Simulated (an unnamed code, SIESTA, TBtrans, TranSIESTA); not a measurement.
**Transport through two Pb(111) faces with their outer planes 4.4 Å apart**

Which level of theory is enough for the transmission of two Pb(111) faces with their outer planes 4.4 Å apart? The current runs along the third cell vector; the first and last atoms are layers of the leads.

Calculated with SIESTA 5.4.2, TranSIESTA 5.4.2, TBtrans 5.4.2 and the unnamed code; PBE, numerical atomic orbitals (DZP), PseudoDojo norm-conserving files converted to PSML; other levels are named step by step, in the first sound run; inputs show where later runs differ.

### 1. Set-up

The cell holds 12 atoms: 12 Pb. Cell: a = 3.557 Å, b = 3.557 Å, c = 36.345 Å, α = 90.0°, β = 90.0°, γ = 60.0°. Regions: left electrode layer, 3 atoms (3 Pb); scattering region, 6 atoms (6 Pb); right electrode layer, 3 atoms (3 Pb). The structure's axis is c.

As a file:

```xyz
12
Lattice="3.5567 0.0000 0.0000 1.7784 3.0802 0.0000 0.0000 0.0000 36.3448" Properties=species:S:1:pos:R:3 pbc="T T T"
Pb    0.0000    0.0000    1.4520
Pb    1.7784    1.0267    4.3561
Pb    3.5567    2.0535    7.2602
Pb    0.0000    0.0000   10.1643
Pb    1.7784    1.0267   13.0683
Pb    3.5567    2.0535   15.9724
Pb    0.0000    0.0000   20.3724
Pb    1.7784    1.0267   23.2765
Pb    3.5567    2.0535   26.1805
Pb    0.0000    0.0000   29.0846
Pb    1.7784    1.0267   31.9887
Pb    3.5567    2.0535   34.8928
```

### 2. Bulk run of the lead

First the electrode alone: a periodic run of one principal layer, saved for the self-energies. Its Fermi level is the reference for all that follows.

Contents of ELEC.fdf:

```
SystemLabel ELEC
NumberOfAtoms 3
NumberOfSpecies 1
%block ChemicalSpeciesLabel
  1 82 Pb
%endblock ChemicalSpeciesLabel
LatticeConstant 1.0 Ang
%block LatticeVectors
  3.556747 0.000000 0.000000
  1.778374 3.080233 0.000000
  0.000000 0.000000 8.712216
%endblock LatticeVectors
AtomicCoordinatesFormat Ang
%block AtomicCoordinatesAndAtomicSpecies
  0.000000 0.000000 1.452036 1
  1.778374 1.026744 4.356108 1
  3.556747 2.053489 7.260180 1
%endblock AtomicCoordinatesAndAtomicSpecies
XC.Functional GGA
XC.Authors PBE
PAO.BasisSize DZP
PAO.EnergyShift 0.01 Ry
PAO.SplitNorm 0.15
Mesh.Cutoff 250 Ry
ElectronicTemperature 300 K
Spin non-polarized
MaxSCFIterations 200
SCF.MustConverge true
SCF.DM.Tolerance 0.0001
SCF.H.Tolerance 0.001 eV
SCF.Mixer.Method Pulay
SCF.Mixer.Weight 0.05
SCF.Mixer.History 10
WriteMullikenPop 1
%block kgrid.MonkhorstPack
  8 0 0 0.0
  0 8 0 0.0
  0 0 12 0.0
%endblock kgrid.MonkhorstPack
Diag.ParallelOverK true
TS.HS.Save true
TS.DE.Save true
```

Launch:

```
$ OMP_NUM_THREADS=1 mpirun -n 4 siesta ELEC.fdf > dzp.lead.out
```

The program printed:

```text
[set-up: chosen lines alone; mixer, timer, moment and ruler lines and repeats of a warning are left out throughout]
                           *  WELCOME TO SIESTA  *
reinit: Reading from file ELEC.fdf
reinit: System Label: ELEC
Semicore shell(s) with 10 electrons included in the valence for Pb
%block PAO.Basis                 # Define Basis set
# WARNING: This information might be incomplete!
Pb                    4                    # Species label, number of l-shells
 n=6   0   2                         # n, l, Nzeta
   5.458      3.944
   1.000      1.000
 n=6   1   2                         # n, l, Nzeta
   7.641      5.652
   1.000      1.000
 n=5   2   1                         # n, l, Nzeta
   3.677
   1.000
 n=6   2   1                         # n, l, Nzeta
   7.641
   1.000
%endblock PAO.Basis
siesta: System type = bulk
initatomlists: Number of atoms, orbitals, and projectors:      3    54    54
redata: Spin configuration                          = none
redata: Mesh Cutoff                                 =   250.0000 Ry
redata: Max. number of SCF Iter                     =      200
Total number of electrons:    42.000000
siesta: k-grid: Number of k-points = 424
Attempting to read DM from file... Failed...
InitMesh: MESH = 30 x 30 x 90 = 81000
InitMesh: Mesh cutoff (required, used) =   250.000   262.167 Ry
[...]
iscf     Eharris(eV)        E_KS(eV)     FreeEng(eV)     dDmax    Ef(eV) dHmax(eV)
   scf:    1    -5745.546641    -5742.723402    -5742.726873  0.570394 -2.937749  2.752576
   scf:    2    -5742.855246    -5742.789695    -5742.793188  0.013260 -2.954344  2.556273
   scf:    3    -5743.478143    -5743.188283    -5743.192685  0.144476 -3.173469  0.051900
   scf:    4    -5743.185290    -5743.187067    -5743.191554  0.008978 -3.191943  0.142008
   scf:    5    -5743.189409    -5743.188369    -5743.192788  0.006444 -3.184946  0.016920
   scf:    6    -5743.188417    -5743.188395    -5743.192805  0.000768 -3.184091  0.002171
   scf:    7    -5743.188398    -5743.188397    -5743.192805  0.000075 -3.184047  0.000715
SCF Convergence by DM+H criterion
max |DM_out - DM_in|         :     0.0000753683
max |H_out - H_in|      (eV) :     0.0007151718
SCF cycle converged after 7 iterations
[...]
siesta: E_KS(eV) =            -5743.1884
[...]
Max    0.000001    constrained
[...]
siesta: Final energy (eV):
siesta:  Band Struct. =    -711.691123
siesta:       Kinetic =    2800.461458
siesta:       Hartree =    1054.896108
siesta:         Edftu =       0.000000
siesta:       Eso     =       0.000000
siesta:    Ext. field =       0.000000
siesta:         Exch. =   -1524.682756
siesta:         Corr. =    -104.254644
siesta:     Bulk bias =       0.000000
siesta:   Exch.-corr. =   -1628.937399
siesta:  Ion-electron =   -4697.634929
siesta:       Ion-ion =   -3271.973634
siesta:       Ekinion =       0.000000
siesta: D3 dispersion =       0.000000
siesta:         Total =   -5743.188397
siesta:         Fermi =      -3.184047
[...]
WARNING: BASIS_ENTHALPY and BASIS_HARRIS_ENTHALPY files are deprecated. They will be removed in future releases.
[...]
Mulliken Atomic Populations:
Atom #   charge [q] valence [e]  Species
     1    -0.000000   14.000000  Pb
     2     0.000000   14.000000  Pb
     3     0.000000   14.000000  Pb
--------------------
 Total     0.000000
[...]
Job completed
Job completed
```

Run time: 8.9 s. Hardware: 4 MPI ranks of Arm Neoverse N1, shared host; peak memory 0.66 GiB.

This step gave:

```yaml
free_energy: -5743.1928 eV
fermi_energy: -3.184 eV
orbitals: 54
largest_coupling_past_the_next_principal_layer: 0 eV
```

SIESTA lists orbital radii in bohr. The longest on the lead's atoms, 7.64 bohr, is 4.04 Å, so two such orbitals overlap up to 8.09 Å; the nearest atoms of layers two apart are 11.80 Å apart. The projectors of the pseudopotentials let the Hamiltonian reach a little farther than the overlap.

A principal layer may touch only the next one. The stored Hamiltonian has no element past the next layer.

### 3. Self-consistent junction, 0 V, case PBE, DZP

This step: PBE, numerical atomic orbitals (DZP), PseudoDojo norm-conserving files converted to PSML; open system by non-equilibrium Green functions (TranSIESTA 5.4.2).

Now the junction itself. A periodic cycle gives a start, then the density is found from Green functions with open boundaries, summed on a complex contour that starts below the deepest valence shell.

Contents of DEV.fdf:

```
SystemLabel DEV
NumberOfAtoms 12
NumberOfSpecies 1
%block ChemicalSpeciesLabel
  1 82 Pb
%endblock ChemicalSpeciesLabel
LatticeConstant 1.0 Ang
%block LatticeVectors
  3.556747 0.000000 0.000000
  1.778374 3.080233 0.000000
  0.000000 0.000000 36.344790
%endblock LatticeVectors
AtomicCoordinatesFormat Ang
%block AtomicCoordinatesAndAtomicSpecies
  0.000000 0.000000 1.452036 1
  1.778374 1.026744 4.356108 1
  3.556747 2.053489 7.260180 1
  0.000000 0.000000 10.164251 1
  1.778374 1.026744 13.068323 1
  3.556747 2.053489 15.972395 1
  0.000000 0.000000 20.372395 1
  1.778374 1.026744 23.276467 1
  3.556747 2.053489 26.180539 1
  0.000000 0.000000 29.084611 1
  1.778374 1.026744 31.988683 1
  3.556747 2.053489 34.892754 1
%endblock AtomicCoordinatesAndAtomicSpecies
XC.Functional GGA
XC.Authors PBE
PAO.BasisSize DZP
PAO.EnergyShift 0.01 Ry
PAO.SplitNorm 0.15
Mesh.Cutoff 250 Ry
ElectronicTemperature 300 K
Spin non-polarized
MaxSCFIterations 200
SCF.MustConverge true
SCF.DM.Tolerance 0.002
SCF.H.Tolerance 0.03 eV
TS.SCF.DM.Tolerance 0.0001
TS.SCF.H.Tolerance 2.205e-04 Ry
SCF.Mixer.Method Pulay
SCF.Mixer.Weight 0.05
SCF.Mixer.History 10
WriteMullikenPop 1
%block kgrid.MonkhorstPack
  8 0 0 0.0
  0 8 0 0.0
  0 0 2 0.0
%endblock kgrid.MonkhorstPack
%block TS.Elecs
  Left
  Right
%endblock TS.Elecs
%block TS.Elec.Left
  HS ELEC.TSHS
  DM-init bulk
  chemical-potential Left
  semi-inf-direction -A3
  electrode-position 1
  bulk true
  Eta 0.0001 eV
  Out-of-core true
  tbt.Out-of-core false
%endblock TS.Elec.Left
%block TS.Elec.Right
  HS ELEC.TSHS
  DM-init bulk
  chemical-potential Right
  semi-inf-direction +A3
  electrode-position end -1
  bulk true
  Eta 0.0001 eV
  Out-of-core true
  tbt.Out-of-core false
%endblock TS.Elec.Right
%block TS.ChemPots
  Left
  Right
%endblock TS.ChemPots
%block TS.ChemPot.Left
  mu V/2
  contour.eq
    begin
      C-Left
      T-Left
    end
%endblock TS.ChemPot.Left
%block TS.Contour.C-Left
  part circle
  from -40.0 eV + V/2 to -10 kT + V/2
  points 25
  method g-legendre
%endblock TS.Contour.C-Left
%block TS.Contour.T-Left
  part tail
  from prev to inf
  points 10
  method g-fermi
%endblock TS.Contour.T-Left
%block TS.ChemPot.Right
  mu -V/2
  contour.eq
    begin
      C-Right
      T-Right
    end
%endblock TS.ChemPot.Right
%block TS.Contour.C-Right
  part circle
  from -40.0 eV - V/2 to -10 kT - V/2
  points 25
  method g-legendre
%endblock TS.Contour.C-Right
%block TS.Contour.T-Right
  part tail
  from prev to inf
  points 10
  method g-fermi
%endblock TS.Contour.T-Right
TS.Elecs.Neglect.Principal true
TS.Contours.Eq.Pole 2.5 eV
%block TS.Contours.nEq
  neq
%endblock TS.Contours.nEq
%block TS.Contour.nEq.neq
  part line
  from -|V|/2 - 5 kT to |V|/2 + 5 kT
  delta 0.02 eV
  method mid-rule
%endblock TS.Contour.nEq.neq
Diag.ParallelOverK true
SaveElectrostaticPotential true
DM.UseSaveDM true
SolutionMethod transiesta
TS.Voltage 0 eV
TS.SCF.dQ.Converge false
TS.Contours.nEq.Eta 0.005 eV
```

Launch:

```
$ OMP_NUM_THREADS=1 mpirun -n 4 siesta DEV.fdf > dzp.scf0.out
```

The program printed:

```text
[set-up: chosen lines alone; mixer, timer, moment and ruler lines and repeats of a warning are left out throughout]
                           *  WELCOME TO SIESTA  *
reinit: Reading from file DEV.fdf
reinit: System Label: DEV
Semicore shell(s) with 10 electrons included in the valence for Pb
# WARNING: This information might be incomplete!
siesta: System type = bulk
initatomlists: Number of atoms, orbitals, and projectors:     12   216   216
redata: Spin configuration                          = none
redata: Mesh Cutoff                                 =   250.0000 Ry
redata: Max. number of SCF Iter                     =      200
Total number of electrons:   168.000000
siesta: k-grid: Number of k-points = 77
Electrode: Left has very few k-points in the semi-infinite direction, at least 20 is recommended.
ts: Voltage                                         =    0.0000 Volts
ts: Electronic temperature                          =  300.000000 K
ts: Solution method                                 =    BTD
ts:           >> Electrodes <<
ts: >> Left
ts:   Semi-infinite direction for electrode         = negative wrt. E3
ts:   Chemical shift                                =    0.000000 eV
ts:   Electronic temperature                        =  300.000000 K
ts:   Bulk H, S in electrode region                 =    T
ts: >> Right
ts:   Semi-infinite direction for electrode         = positive wrt. E3
ts:   Chemical shift                                =    0.000000 eV
ts:   Electronic temperature                        =  300.000000 K
ts:   Bulk H, S in electrode region                 =    T
ts:            >> Residual contour <<
ts:    Number of poles                              =   16
ts:          >> Equilibrium contour <<
 Left principal cell is perfect!
 Right principal cell is perfect!
Attempting to read DM, EDM from TSDE file... Failed...
Attempting to read DM from file... Failed...
transiesta: Initialization run using siesta
InitMesh: MESH = 30 x 30 x 360 = 324000
InitMesh: Mesh cutoff (required, used) =   250.000   262.167 Ry
[...]
iscf     Eharris(eV)        E_KS(eV)     FreeEng(eV)     dDmax    Ef(eV) dHmax(eV)
   scf:    1   -22982.368574   -22970.286469   -22970.302279  0.569981 -2.948325  5.221869
   scf:    2   -22963.221308   -22968.566525   -22968.584130  0.046989 -2.871496 25.615681
   scf:    3   -22971.560281   -22970.448356   -22970.465850  0.011987 -2.945888 12.236018
   scf:    4   -22971.542094   -22971.080132   -22971.097014  0.019368 -3.020023  6.146682
   scf:    5   -22972.752143   -22971.961933   -22971.978707  0.063045 -3.259074  4.862729
   scf:    6   -22972.661140   -22972.384344   -22972.399675  0.069197 -3.612593  0.233041
   scf:    7   -22972.400005   -22972.395127   -22972.410339  0.008252 -3.632201  0.146635
   scf:    8   -22972.393346   -22972.395005   -22972.410371  0.001246 -3.639492  0.327541
   scf:    9   -22972.390811   -22972.393420   -22972.408966  0.001400 -3.645158  0.548932
   scf:   10   -22972.397355   -22972.395795   -22972.411306  0.001039 -3.640391  0.242082
   scf:   11   -22972.396276   -22972.396457   -22972.412062  0.002048 -3.635195  0.039445
   scf:   12   -22972.396416   -22972.396456   -22972.412054  0.000377 -3.634332  0.046841
   scf:   13   -22972.396414   -22972.396442   -22972.412097  0.000732 -3.635684  0.019716
SCF Convergence by DM+H criterion
max |DM_out - DM_in|         :     0.0007320869
max |H_out - H_in|      (eV) :     0.0197155621
SCF cycle converged after 13 iterations
[...]
*  WELCOME TO TRANSIESTA  *
[...]
transiesta: Initializing bulk DM in electrodes.
[...]
transiesta: Charge distribution, target =    168.00000
Total charge                  [Q]  :    167.99692
Device                        [D]  :     83.44555
Left                          [E1] :    41.44715
Left                 / device [C1] :     0.55211
Right                         [E2] :    41.44715
Right                / device [C2] :     0.55211
Other                         [O]  :      0.55285
Excess charge                [dQ]  : -3.07928E-03
ts-q:         D        E1        C1        E2        C2         dQ
ts-q:    83.584    41.447     0.739    41.447     0.739  0.509E+00
[...]
iscf     Eharris(eV)        E_KS(eV)     FreeEng(eV)     dDmax    Ef(eV) dHmax(eV)
ts-scf:    1   -26244.417809   -26242.177475   -26242.177475  0.134749 -3.635684  6.061905
ts-q:   109.388    41.447   -29.343    41.447   -32.759 -0.373E+02
ts-scf:    2     -130.205057   -19297.249551   -19297.249551 22.093293 -3.635684498.659228
ts-q:    83.848    41.447     0.576    41.447     0.763  0.635E+00
ts-scf:    3   -26227.642792   -26240.304733   -26240.304733 22.024358 -3.635684 18.662060
ts-q:    83.730    41.447     0.757    41.447     0.658  0.592E+00
ts-scf:    4   -26238.952269   -26241.767301   -26241.767301  0.152602 -3.635684 12.702195
ts-q:    83.649    41.447     0.692    41.447     0.706  0.495E+00
ts-scf:    5   -26241.172131   -26241.752898   -26241.752898  0.074991 -3.635684  6.722173
[... further lines left out ...]
ts-q:    83.446    41.447     0.550    41.447     0.593  0.364E-01
ts-scf:   13   -26237.731817   -26238.629719   -26238.629719  0.052138 -3.635684  2.240373
ts-q:    83.446    41.447     0.561    41.447     0.546 -0.109E-02
ts-scf:   14   -26237.779473   -26238.265139   -26238.265139  0.021359 -3.635684  0.677295
ts-q:    83.445    41.447     0.553    41.447     0.556  0.158E-02
ts-scf:   15   -26238.357895   -26238.315689   -26238.315689  0.004344 -3.635684  0.130344
ts-q:    83.444    41.447     0.554    41.447     0.554 -0.415E-03
ts-scf:   16   -26238.295607   -26238.306174   -26238.306174  0.001258 -3.635684  0.009835
ts-q:    83.441    41.447     0.551    41.447     0.550 -0.104E-01
ts-scf:   17   -26238.113076   -26238.212187   -26238.212187  0.002667 -3.635684  0.174585
ts-q:    83.446    41.447     0.554    41.447     0.554  0.701E-03
ts-scf:   18   -26238.416366   -26238.312194   -26238.312194  0.001935 -3.635684  0.026094
ts-q:    83.446    41.447     0.554    41.447     0.554  0.856E-03
ts-scf:   19   -26238.320272   -26238.316204   -26238.316204  0.000162 -3.635684  0.012542
ts-q:    83.446    41.447     0.554    41.447     0.554  0.154E-02
ts-scf:   20   -26238.347819   -26238.331869   -26238.331869  0.000402 -3.635684  0.020330
ts-q:    83.444    41.447     0.554    41.447     0.553 -0.156E-02
ts-scf:   21   -26238.281951   -26238.307604   -26238.307604  0.000681 -3.635684  0.022158
ts-q:    83.446    41.447     0.555    41.447     0.555  0.250E-02
ts-scf:   22   -26238.374044   -26238.340008   -26238.340008  0.000887 -3.635684  0.032987
ts-q:    83.445    41.447     0.554    41.447     0.554  0.133E-03
ts-scf:   23   -26238.296583   -26238.318815   -26238.318815  0.000417 -3.635684  0.000344
ts-q:    83.445    41.447     0.554    41.447     0.554  0.102E-03
ts-scf:   24   -26238.315691   -26238.317260   -26238.317260  0.000043 -3.635684  0.000950
SCF Convergence by DM+H criterion
max |DM_out - DM_in|         :     0.0000433021
max |H_out - H_in|      (eV) :     0.0009497858
     Q(TS) - Q(dev)          :     0.0001016264
SCF cycle converged after 24 iterations
[...]
siesta: E_KS(eV) =           -22972.3299
[...]
Max    0.172984    constrained
[...]
Max    0.172984    constrained
[...]
transiesta: Charge distribution, target =    168.00000
Total charge                  [Q]  :    168.00010
Device                        [D]  :     83.44518
Left                          [E1] :    41.44715
Left                 / device [C1] :     0.55387
Right                         [E2] :    41.44715
Right                / device [C2] :     0.55390
Other                         [O]  :      0.55285
Excess charge                [dQ]  :  1.01626E-04
[...]
siesta: Final energy (eV):
siesta:  Band Struct. =   -2920.829294
siesta:       Kinetic =   11201.997061
siesta:       Hartree =    5443.372019
siesta:         Edftu =       0.000000
siesta:       Eso     =       0.000000
siesta:    Ext. field =       0.000000
siesta:         Exch. =   -6098.016480
siesta:         Corr. =    -416.540286
siesta:     Bulk bias =       0.000000
siesta:   Exch.-corr. =   -6514.556766
siesta:  Ion-electron =  -21314.061467
siesta:       Ion-ion =  -11789.080756
siesta:       Ekinion =       0.000000
siesta: D3 dispersion =       0.000000
siesta:         Total =  -22972.329910
ts:         E-dN  =       0.000000
ts:     Band Stru =   -1464.345555
ts:       Kinetic =    5604.782422
ts:      Ion-elec =  -18982.834179
ts:         Total =  -26238.317260
siesta:         Fermi =      -3.635684
siesta: Atomic forces (eV/Ang):
siesta:      1    0.000000    0.000000   -0.000567
siesta:      2   -0.000000    0.000000   -0.008129
siesta:      3   -0.000001   -0.000002   -0.067315
siesta:      4   -0.000002   -0.000001   -0.015572
siesta:      5    0.000000    0.000001    0.172911
siesta:      6   -0.000001   -0.000001    0.038575
siesta:      7    0.000002    0.000001   -0.038657
siesta:      8   -0.000001    0.000000   -0.172984
siesta:      9    0.000002    0.000001    0.015577
siesta:     10    0.000002    0.000001    0.067319
siesta:     11   -0.000000    0.000000    0.008195
siesta:     12    0.000000   -0.000000    0.000647
siesta: ----------------------------------------
siesta:    Tot    0.000000    0.000000   -0.000000
[...]
WARNING: BASIS_ENTHALPY and BASIS_HARRIS_ENTHALPY files are deprecated. They will be removed in future releases.
[...]
Mulliken Atomic Populations:
Atom #   charge [q] valence [e]  Species
     1    -0.000000   14.000000  Pb
     2     0.000104   13.999896  Pb
     3    -0.000615   14.000615  Pb
     4    -0.005578   14.005578  Pb
     5    -0.012244   14.012244  Pb
     6     0.018288   13.981712  Pb
     7     0.018295   13.981705  Pb
     8    -0.012256   14.012256  Pb
     9    -0.005574   14.005574  Pb
    10    -0.000626   14.000626  Pb
    11     0.000103   13.999897  Pb
    12    -0.000000   14.000000  Pb
--------------------
 Total    -0.000102
[...]
Job completed
Job completed
```

Run time: 1.9 min. Hardware: 4 MPI ranks; peak memory 0.87 GiB.

This step gave:

- orbitals: 216
- excess charge of the open region: 1.02e-4 e

The open region is not held to a fixed charge; it ends 1.0e-4 electron over neutrality, which is small.

(Continued in part 2 of 4.)

[Logs are printed without paths, hosts, clocks, repeated set-up lines and the standing remarks that a program may print on its own settings, such as how far it seeks lower states.]

[Hosts, paths, dates, database ids (printed as entryN), source tags and the programs' standing remarks are cut or masked in the printed files.]

[The hand estimate by Mott's formula is printed only where it lies within 25 % of the full integral.]
